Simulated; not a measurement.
## The alpha-In2S3 ferroelectric layer monolayer under a gate

Aim: charge, voltage and capacitance of the alpha-In2S3 ferroelectric layer monolayer in a field-effect set-up.

Method: plane-wave DFT, PBE-D3(BJ), built-in PAW.

## (1) The starting structure

The cell holds 5 atoms: 3 S and 2 In. Its edges and angles: a = 3.940 Å, b = 3.940 Å, c = 44.225 Å, α = 90.0°, β = 90.0°, γ = 120.0°. Vacuum lies along c.

## (2) Relaxing the slab

The starting cell is a guess, so the in-plane lattice and the atoms are relaxed first, with the slab cut off from its images along the normal.

Contents of input.yaml:

```yaml
crystal:
  lattice:
    - [3.94, 0.0, 0.0]
    - [-1.97, 3.4121400909, 0.0]
    - [0.0, 0.0, 44.2250659216]
  atoms:
    - { symbol: S, position: [0.0, 0.0, 0.4250982923] }
    - { symbol: In, position: [0.3333333333, 0.6666666667, 0.4530998919] }
    - { symbol: S, position: [0.3333333333, 0.6666666667, 0.5089505718] }
    - { symbol: In, position: [0.6666666667, 0.3333333333, 0.5466371936] }
    - { symbol: S, position: [0.0, 0.0, 0.5749017077] }
  periodic: [true, true, false]
kpoints:
  mp_grid: { grid: [12, 12, 1] }
hamiltonian:
  xc: pbe
  dispersion: d3bj
scf:
  occupations: { method: fermi_dirac, width: 0.05 }
  convergence: { dr2_threshold: 1.0e-09 }
relax:
  f_tol: 0.004
  max_steps: 90
  cell: {}
output:
  write_potential: true
  write_density: true
  volumetric_format: npy
```

Run with:

```console
$ dft run input.yaml --threads 4 --pin off --max-ram 6144MiB --backend cpu --events-out ev --progress --plain --runs-dir out
```

Numbers of over 12 decimals in the logs are rounded to 6 here.

The log of the run:

```text
Warning: relax.cell: scf.convergence.dr2_threshold = 1e-9 eV is looser than the 1.8090195166e-10 eV advised for a relaxation that steers and ends on the stress (1e-10 eV for each atom of the cell: 5, times the square of relax.cell.stress_2d_tol = 0.05 N/m over 16.6 Å (the atoms' height at the walk's start and 5 Å past either face), 3.008e-2 GPa, over a crystal's default 0.05). What an SCF threshold leaves in a stress goes as its square root, and in the free energy as the threshold itself, and one threshold admits the most on a small cell: [figures from the program's tests cut] Set scf.convergence.dr2_threshold to 1.8090195166e-10 eV or tighter. [rest of the remark cut]
Engine: dft, x86_64-unknown-linux-gnu
Pseudopotentials: kind: paw
Pseudopotential: S, paw, valence charge 6, recommended cutoff 420 eV (normal), S.paw
Pseudopotential: In, paw, valence charge 13, recommended cutoff 420 eV (normal), In.paw
Functional definition: PBE
  parameter kappa = 0.804
  parameter beta = 0.066725
  exchange = pbe_x(kappa = kappa, mu = beta*pi^2/3)
  correlation = pbe_c(beta = beta)
Crystal: 5 atoms, lattice volume = 594.554 Å³
Basis set: ecut = 420 eV, 11739 PW (Γ), exchange–correlation on 54×54×600 points (8 copies of the dense FFT grid, shifted against one another)
Bands: 27, of which v1, the nominal top of the filled ones, is band 22 counted from 1 (21 counted from 0)
Symmetry: 6 space group operations
Space group: P3m1 (ITA 156), of the structure as read, at distance tolerance 8.4e-5 Å
k-points: 19 of 144 (time reversal used)
Non-local potential: S, projectors of the file, l = 0: 2, l = 1: 2, l = 2: 2
Non-local potential: In, projectors of the file, l = 0: 2, l = 1: 2, l = 2: 2, l = 3: 2
PAW form: soft (Blöchl's): semilocal exchange-correlation on the pseudo side does not see the compensation charge
PAW one-centre angular grid: S, 110 points (default); XC on 64 Gauss nodes
PAW one-centre angular grid: In, 590 points (default); XC on 64 Gauss nodes
Initial density: superposition of atomic densities (neutral atoms: chi_scale 0, normalization atom), corrected by the library's trained network
Initial wavefunctions: pseudopotential atomic-orbital guess
Functional: x = pbe(κ = 0.804, μ = 0.219515), c = pbe(β = 0.066725)
SCF iter   1: F=—  HF=-13905.623365 eV  |F-HF|=—  |Δ(HF+E_count)|=         —  Δρ=6.07e-4  dr2=1.03e-2  ethr=1.77e-3  ⟨swp⟩=13.3  Hψ=3752  notcnv=0
preconditioner: auto → Resta (q_TF=auto, 1.768 Å⁻¹)  ε∞=1.6  [insulator: Δε(μ)=1.153 eV  Ē_g=12.793 eV  σ=0.050 eV  W_gap=1.00  n_scr=24 (ndim 8)  ℏωp=10.1 eV  f_vac=0.766  D(μ)=0.00/eV (n_scr^D=0)  ε∞_Penn≈1.6  vacuum switching on, ρ_ref=1.2e-2 e/Å³]
SCF iter   2: F=—  HF=-13905.626888 eV  |F-HF|=—  |Δ(HF+E_count)|=   3.52e-3  Δρ=7.08e-4  dr2=3.92e-2  ethr=2.35e-5  ⟨swp⟩=3.5  Hψ=1459  notcnv=0  defer=13
SCF iter   3: F=—  HF=-13905.623441 eV  |F-HF|=—  |Δ(HF+E_count)|=   3.45e-3  Δρ=2.35e-4  dr2=1.84e-3  ethr=2.35e-5  ⟨swp⟩=2.7  Hψ=684  notcnv=0  defer=13
SCF iter   4: F=—  HF=-13905.623625 eV  |F-HF|=—  |Δ(HF+E_count)|=   1.84e-4  Δρ=9.01e-5  dr2=1.29e-4  ethr=4.17e-6  ⟨swp⟩=2.2  Hψ=771  notcnv=0  defer=13
SCF iter   5: F=—  HF=-13905.623729 eV  |F-HF|=—  |Δ(HF+E_count)|=   1.04e-4  Δρ=4.95e-5  dr2=2.84e-5  ethr=2.94e-7  ⟨swp⟩=3.4  Hψ=1026  notcnv=0  defer=13
SCF iter   6: F=—  HF=-13905.623616 eV  |F-HF|=—  |Δ(HF+E_count)|=   1.14e-4  Δρ=2.08e-5  dr2=2.78e-6  ethr=6.45e-8  ⟨swp⟩=2.8  Hψ=863  notcnv=0  defer=13
SCF iter   7: F=—  HF=-13905.623601 eV  |F-HF|=—  |Δ(HF+E_count)|=   1.50e-5  Δρ=6.57e-6  dr2=2.81e-7  ethr=6.31e-9  ⟨swp⟩=3.2  Hψ=1075  notcnv=0  defer=13
SCF iter   8: F=—  HF=-13905.623601 eV  |F-HF|=—  |Δ(HF+E_count)|=   3.37e-7  Δρ=2.07e-6  dr2=4.07e-8  ethr=6.39e-10  ⟨swp⟩=3.0  Hψ=1033  notcnv=0  defer=13
SCF iter   9: F=—  HF=-13905.623601 eV  |F-HF|=—  |Δ(HF+E_count)|=   2.82e-8  Δρ=6.90e-7  dr2=2.83e-9  ethr=9.24e-11  ⟨swp⟩=3.0  Hψ=971  notcnv=0  defer=13
SCF iter  10: F=-13905.623601 eV  HF=-13905.623601 eV  |F-HF|=2.32e-9  |Δ(HF+E_count)|=   2.03e-8  Δρ=2.21e-7  dr2=4.38e-10  ethr=2.27e-12  ⟨swp⟩=11.4  Hψ=4320  notcnv=0
SCF 1 converged in 10 iterations: F = -13905.623601 eV  dr2 = 4.38e-10
  greatest PAW one-centre occupation: 0.985 electrons in one spin orbital (limit 2), on the In atom at site 3 (counted from 0), in its partial waves of l = 2
relax step   1: F+E_penalty+E_count = -13905.62360096 eV  Δ(F+E_penalty+E_count) = +0.000e0 eV  max|allowed force component| = 7.130e-1 eV/Å  Δτ_max = 0.0000 Å  P = -3.097 N/m  Ω = 594.554 Å³  fix = [c, alpha, beta]  reactions: c -0.000 N/m  (10 SCF iters, accepted)
Crystal: 5 atoms, lattice volume = 584.969 Å³
Basis set: ecut = 420 eV, 11595 PW (Γ), exchange–correlation on 54×54×600 points (8 copies of the dense FFT grid, shifted against one another)
Initial density: handed on by an earlier stage of this run
Initial wavefunctions: those handed on with the density
iter 1 solved again at ethr=2.77e-4 eV; its pass at ethr=3.10e-3 eV (dr2=1.22e-1 eV) is discarded
SCF iter   1: F=—  HF=-13905.743601 eV  |F-HF|=—  |Δ(HF+E_count)|=         —  Δρ=3.99e-3  dr2=1.23e-1  ethr=2.77e-4  ⟨swp⟩=2.4  Hψ=4462  notcnv=0
preconditioner: auto → Resta (q_TF=auto, 1.773 Å⁻¹)  ε∞=1.6  [insulator: Δε(μ)=1.264 eV  Ē_g=13.121 eV  σ=0.050 eV  W_gap=1.00  n_scr=24 (ndim 8)  ℏωp=10.2 eV  f_vac=0.775  D(μ)=0.00/eV (n_scr^D=0)  ε∞_Penn≈1.6  vacuum switching on, ρ_ref=1.2e-2 e/Å³]
SCF iter   2: F=—  HF=-13905.744379 eV  |F-HF|=—  |Δ(HF+E_count)|=   7.77e-4  Δρ=2.30e-3  dr2=2.36e-1  ethr=2.77e-4  ⟨swp⟩=6.0  Hψ=1477  notcnv=0  defer=8
SCF iter   3: F=—  HF=-13905.726431 eV  |F-HF|=—  |Δ(HF+E_count)|=   1.79e-2  Δρ=1.72e-3  dr2=5.56e-2  ethr=2.77e-4  ⟨swp⟩=5.2  Hψ=1112  notcnv=0  defer=12
SCF iter   4: F=—  HF=-13905.720861 eV  |F-HF|=—  |Δ(HF+E_count)|=   5.57e-3  Δρ=8.23e-4  dr2=8.75e-3  ethr=1.26e-4  ⟨swp⟩=2.9  Hψ=781  notcnv=0  defer=12
SCF iter   5: F=—  HF=-13905.720118 eV  |F-HF|=—  |Δ(HF+E_count)|=   7.43e-4  Δρ=1.89e-4  dr2=2.69e-4  ethr=1.99e-5  ⟨swp⟩=2.5  Hψ=739  notcnv=0  defer=12
SCF iter   6: F=—  HF=-13905.720197 eV  |F-HF|=—  |Δ(HF+E_count)|=   7.90e-5  Δρ=8.12e-5  dr2=3.24e-5  ethr=6.12e-7  ⟨swp⟩=3.1  Hψ=1051  notcnv=0  defer=12
SCF iter   7: F=—  HF=-13905.720130 eV  |F-HF|=—  |Δ(HF+E_count)|=   6.70e-5  Δρ=2.72e-5  dr2=5.59e-6  ethr=7.36e-8  ⟨swp⟩=3.2  Hψ=1072  notcnv=0  defer=12
SCF iter   8: F=—  HF=-13905.720129 eV  |F-HF|=—  |Δ(HF+E_count)|=   7.48e-7  Δρ=7.71e-6  dr2=1.01e-6  ethr=1.27e-8  ⟨swp⟩=3.3  Hψ=1056  notcnv=0  defer=12
[...]
SCF iter   3: F=—  HF=-13905.738472 eV  |F-HF|=—  |Δ(HF+E_count)|=   5.22e-3  Δρ=6.79e-4  dr2=4.37e-3  ethr=5.28e-5  ⟨swp⟩=3.3  Hψ=853  notcnv=0  defer=15
SCF iter   4: F=—  HF=-13905.738065 eV  |F-HF|=—  |Δ(HF+E_count)|=   4.07e-4  Δρ=2.09e-4  dr2=3.05e-4  ethr=9.93e-6  ⟨swp⟩=2.4  Hψ=837  notcnv=0  defer=15
SCF iter   5: F=—  HF=-13905.738047 eV  |F-HF|=—  |Δ(HF+E_count)|=   1.74e-5  Δρ=5.11e-5  dr2=1.14e-5  ethr=6.94e-7  ⟨swp⟩=2.8  Hψ=886  notcnv=0  defer=15
SCF iter   6: F=—  HF=-13905.737930 eV  |F-HF|=—  |Δ(HF+E_count)|=   1.17e-4  Δρ=1.80e-5  dr2=1.97e-6  ethr=2.59e-8  ⟨swp⟩=3.3  Hψ=1076  notcnv=0  defer=15
SCF iter   7: F=—  HF=-13905.737906 eV  |F-HF|=—  |Δ(HF+E_count)|=   2.38e-5  Δρ=8.91e-6  dr2=8.98e-7  ethr=4.48e-9  ⟨swp⟩=3.2  Hψ=1062  notcnv=0  defer=15
SCF iter   8: F=—  HF=-13905.737906 eV  |F-HF|=—  |Δ(HF+E_count)|=   5.63e-8  Δρ=3.19e-6  dr2=1.13e-7  ethr=2.04e-9  ⟨swp⟩=3.0  Hψ=915  notcnv=0  defer=15
SCF iter   9: F=—  HF=-13905.737906 eV  |F-HF|=—  |Δ(HF+E_count)|=   1.62e-9  Δρ=1.00e-6  dr2=4.42e-9  ethr=2.57e-10  ⟨swp⟩=3.3  Hψ=1062  notcnv=0  defer=15
SCF iter  10: F=-13905.737906 eV  HF=-13905.737906 eV  |F-HF|=4.91e-10  |Δ(HF+E_count)|=   4.37e-9  Δρ=3.01e-7  dr2=4.04e-10  ethr=2.27e-12  ⟨swp⟩=11.5  Hψ=4406  notcnv=0
SCF 3 converged in 10 iterations: F = -13905.737906 eV  dr2 = 4.04e-10
relax step   3: F+E_penalty+E_count = -13905.73790617 eV  Δ(F+E_penalty+E_count) = -1.780e-2 eV  max|allowed force component| = 1.277e-1 eV/Å  Δτ_max = 0.0665 Å  P = -0.284 N/m  Ω = 580.701 Å³  energy of the carried Pulay correction = +5.485e-4 eV  fix = [c, alpha, beta]  reactions: c -0.000 N/m  (10 SCF iters, accepted)
[...]
relax step   4: F+E_penalty+E_count = -13905.73933018 eV  Δ(F+E_penalty+E_count) = -1.424e-3 eV  max|allowed force component| = 4.642e-2 eV/Å  Δτ_max = 0.0081 Å  P = -0.129 N/m  Ω = 578.371 Å³  energy of the carried Pulay correction = +6.421e-4 eV  fix = [c, alpha, beta]  reactions: c -0.000 N/m  (9 SCF iters, accepted)
[...]
relax step   5: F+E_penalty+E_count = -13905.73962542 eV  Δ(F+E_penalty+E_count) = -2.952e-4 eV  max|allowed force component| = 3.379e-3 eV/Å  Δτ_max = 0.0031 Å  P = -0.011 N/m  Ω = 577.048 Å³  energy of the carried Pulay correction = +6.954e-4 eV  fix = [c, alpha, beta]  reactions: c -0.000 N/m  (8 SCF iters, accepted)
Initial wavefunctions: pseudopotential atomic-orbital guess (no wavefunctions were taken with the density)
iter 1 solved again at ethr=2.06e-7 eV; its pass at ethr=3.10e-3 eV (dr2=9.07e-5 eV) is discarded
SCF iter   1: F=—  HF=-13905.739024 eV  |F-HF|=—  |Δ(HF+E_count)|=         —  Δρ=2.03e-5  dr2=4.10e-7  ethr=2.06e-7  ⟨swp⟩=5.5  Hψ=6371  notcnv=0
preconditioner: auto → Resta (q_TF=auto, 1.777 Å⁻¹)  ε∞=1.6  [insulator: Δε(μ)=1.228 eV  Ē_g=13.052 eV  σ=0.050 eV  W_gap=1.00  n_scr=24 (ndim 8)  ℏωp=10.3 eV  f_vac=0.770  D(μ)=0.00/eV (n_scr^D=0)  ε∞_Penn≈1.6  vacuum switching on, ρ_ref=1.2e-2 e/Å³]
SCF iter   2: F=—  HF=-13905.738887 eV  |F-HF|=—  |Δ(HF+E_count)|=   1.37e-4  Δρ=9.39e-6  dr2=8.42e-8  ethr=9.31e-10  ⟨swp⟩=3.4  Hψ=1402  notcnv=0
SCF iter   3: F=—  HF=-13905.738887 eV  |F-HF|=—  |Δ(HF+E_count)|=   1.22e-7  Δρ=1.81e-6  dr2=4.69e-9  ethr=1.91e-10  ⟨swp⟩=2.7  Hψ=1058  notcnv=0
SCF iter   4: F=—  HF=-13905.738887 eV  |F-HF|=—  |Δ(HF+E_count)|=   5.38e-9  Δρ=3.48e-7  dr2=1.96e-9  ethr=2.27e-12  ⟨swp⟩=18.6  Hψ=5166  notcnv=0
SCF iter   5: F=—  HF=-13905.738887 eV  |F-HF|=—  |Δ(HF+E_count)|=  1.82e-12  Δρ=1.78e-7  dr2=2.26e-9  ethr=2.27e-12  ⟨swp⟩=9.5  Hψ=3319  notcnv=0
SCF iter   6: F=-13905.738887 eV  HF=-13905.738887 eV  |F-HF|=9.09e-11  |Δ(HF+E_count)|=  2.58e-10  Δρ=7.80e-8  dr2=1.27e-10  ethr=2.27e-12  ⟨swp⟩=7.7  Hψ=3176  notcnv=0
SCF 6 converged in 6 iterations: F = -13905.738887 eV  dr2 = 1.27e-10
relax step   6: F+E_penalty+E_count = -13905.73888725 eV  Δ(F+E_penalty+E_count) = +7.382e-4 eV  max|allowed force component| = 3.357e-3 eV/Å  Δτ_max = 0.0000 Å  P = -0.009 N/m  Ω = 577.048 Å³  fix = [c, alpha, beta]  reactions: c -0.000 N/m  stress off target by 9.28e-3 N/m on what of the cell is left free  SCF on the basis re-selected at this cell (its energy is not comparable with the rows above)  (6 SCF iters)
basis re-selected at this cell: Δ(F+E_penalty+E_count) = +7.382e-4 eV, ΔP = +0.002 N/m vs the last step (what re-selecting the basis moved, of the pressure what is left beyond the Pulay correction that the steps carried, after the strain that the cell walked since its last selection, with what the two solves' SCF thresholds leave and, on support functions, any second-order correction that the steps lacked; it is no m [...]
WARN: The output density's exchange-correlation potential varies sharply where the density is thin. Do not read a vacuum level from v_tot or v_xc, or from such a field of the output density. On a cell that repeats whose density bears no net charge and no dipole along the vacuum's axis use v_es (v_loc + v_h of the components); under efield.dipole_correction with no amplitude use v_es + v_field, which holds any externa [...]
SCF converged after 6 iterations
Free energy (F): -13905.738887 eV
Harris-Foulkes:  -13905.738887 eV  (|F-HF|=9.09e-11)
Internal energy: -13905.738887 eV  (E = F + TS)
E sigma→0 (E₀):  -13905.738887 eV
Entropy (-TS):   -0.000000 eV (-0.000 meV/atom)
Fermi energy:    -5.614855 eV
--- Per-component energies (eV) ---
  E_band       = -669.182657
  E_kinetic    = 805.654205
  E_local      = -115316.898353  (includes V_loc(G=0)·N_el)
  E_nonlocal   = 823.256358
  E_hartree    = 57052.891495
  E_xc         = -719.467394
  E_vxc        = -457.896536  (∫ρ·V_xc dr)
  E_paw        = -10115.746801  (= ΣΔE_a)
  E_vpaw       = -629.082429  (= ΣTr[D̂ρ^β])
  E_aug_tail   = 0.000057  (compensation charges beyond the density's cutoff)
  E_ewald      = 53565.748629
  E_disp       = -1.177085  (pairwise vdW)
  E_smearing   = -0.000000  (= −TS)
  E_closure    = 0.000000  (closes the sum)
  Σ components = -13905.738887   (vs F -13905.738887, Δ=0.00e0)
--- Forces (eV/Å), atoms counted from 1 ---
  atom   1  S      0.00000000     0.00000000    -0.00027456
  atom   2  In     0.00000000    -0.00000000    -0.00113570
  atom   3  S     -0.00000000     0.00000000     0.00335760
  atom   4  In     0.00000000     0.00000000    -0.00225345
  atom   5  S      0.00000000    -0.00000000     0.00030787
  max |Σ_I F_I| component: 1.76e-6 eV/Å
--- 2D stress c σ (N/m, compression-positive) ---
       -0.009280       0.000000      -0.000000
       -0.000000      -0.009280      -0.000000
       -0.000000      -0.000000      -0.000000
  P = ½ c Tr σ = -0.0093 N/m
--- Band table (eV; the first three rows and the last of 19) ---
  k-point 0: bands = [... 18 lower, -6.7270, -6.7270, -6.3420, -6.3420, -5.0722, -3.5209, -2.0313, -1.1488, ... 1 higher]
  k-point 1: bands = [... 18 lower, -6.9266, -6.8650, -6.5661, -6.3115, -4.7672, -3.2402, -1.7536, -1.3521, ... 1 higher]
  k-point 2: bands = [... 18 lower, -7.2612, -7.1564, -6.8140, -6.3006, -4.2441, -2.8989, -1.9752, -1.1379, ... 1 higher]
  k-point 18: bands = [... 18 lower, -8.4584, -8.3789, -7.6954, -6.5143, -3.4256, -3.2289, -1.8431, -0.9831, ... 1 higher]
  the weakly bound empty levels are not read free of the cell's end (no_gap_told)
--- Relaxed structure (5 steps of the walk, 5 accepted, 1 SCFs on fresh bases) ---
  F+E_penalty+E_count = -13905.73888725 eV   max|allowed force component| = 3.357e-3 eV/Å   (the final SCF, on the basis selected at the relaxed cell)
  cell:  # Å, volume = 577.0476 Å³
    - [3.881560, 0, 0]
    - [-1.940780, 3.361529, 0]
    - [0, 0, 44.2250659216]
  atoms:
    - { symbol: S, position: [-1.1079324153266953e-17, -3.330669073907781e-17, 0.428086] }
    - { symbol: In, position: [0.333333, 0.666667, 0.454351] }
    - { symbol: S, position: [0.333333, 0.666667, 0.508501] }
    - { symbol: In, position: [0.666667, 0.333333, 0.545097] }
    - { symbol: S, position: [-1.7606132192883086e-17, -3.330669073907781e-17, 0.572652] }
```

Wall time 45 s (4 threads of Intel Xeon Platinum 8375C at 2.90GHz (Ice Lake), shared host); peak memory 0.98 GiB.

Step by step:

```
step  energy less that of the first step (eV)  largest force component (eV/Å)  volume (Å³)
   1                                   0.0000                          0.7130       594.55
   2                                  -0.0965                          0.3586       584.97
   3                                  -0.1143                          0.1277       580.70
   4                                  -0.1157                          0.0464       578.37
   5                                  -0.1160                          0.0034       577.05
  6*                                  -0.1153                          0.0034       577.05
```

Relaxation steps marked * repeat the geometry before them on a plane-wave basis chosen anew for their cell, so energy and pressure can jump there.

Forces are held to the 6 operations that the run works with; a distortion that breaks them can't arise in this run.

```
cell as run  before  after  change
      a (Å)   3.940  3.882  -1.5 %
      b (Å)   3.940  3.882  -1.5 %
```

The atoms that moved most (Å, along periodic axes as changes of fractional coordinates times the final cell, across vacuum about the mean position):

```
atom     dx     dy      dz  length
  S1  0.000  0.000   0.132   0.132
  S5  0.000  0.000  -0.099   0.099
 In4  0.000  0.000  -0.068   0.068
 In2  0.000  0.000   0.055   0.055
  S3  0.000  0.000  -0.020   0.020
```

Final coordinates:

```xyz
5
Lattice="3.8816 0.0000 0.0000 -1.9408 3.3615 0.0000 0.0000 0.0000 44.2251" Properties=species:S:1:pos:R:3
S     0.0000    0.0000   18.9321
In    0.0000    2.2410   20.0937
S     0.0000    2.2410   22.4885
In    1.9408    1.1205   24.1070
S     0.0000    0.0000   25.3256
```

The lattice constant a goes from 3.940 to 3.882 Å.

(Continued in part 2 of 3.)

[Logs are printed without paths, hosts, clocks, repeated set-up lines and the standing remarks that a program may print on its own settings, such as how far it seeks lower states.]

[Hosts, paths, dates, database ids (printed as entryN), source tags and the programs' standing remarks are cut or masked in the printed files.]

[Maps of the electrostatic potential energy from the program leave out the sawtooth potential of an applied field or a dipole correction, so their vacuum need not be flat; planar profiles and work functions include it.]
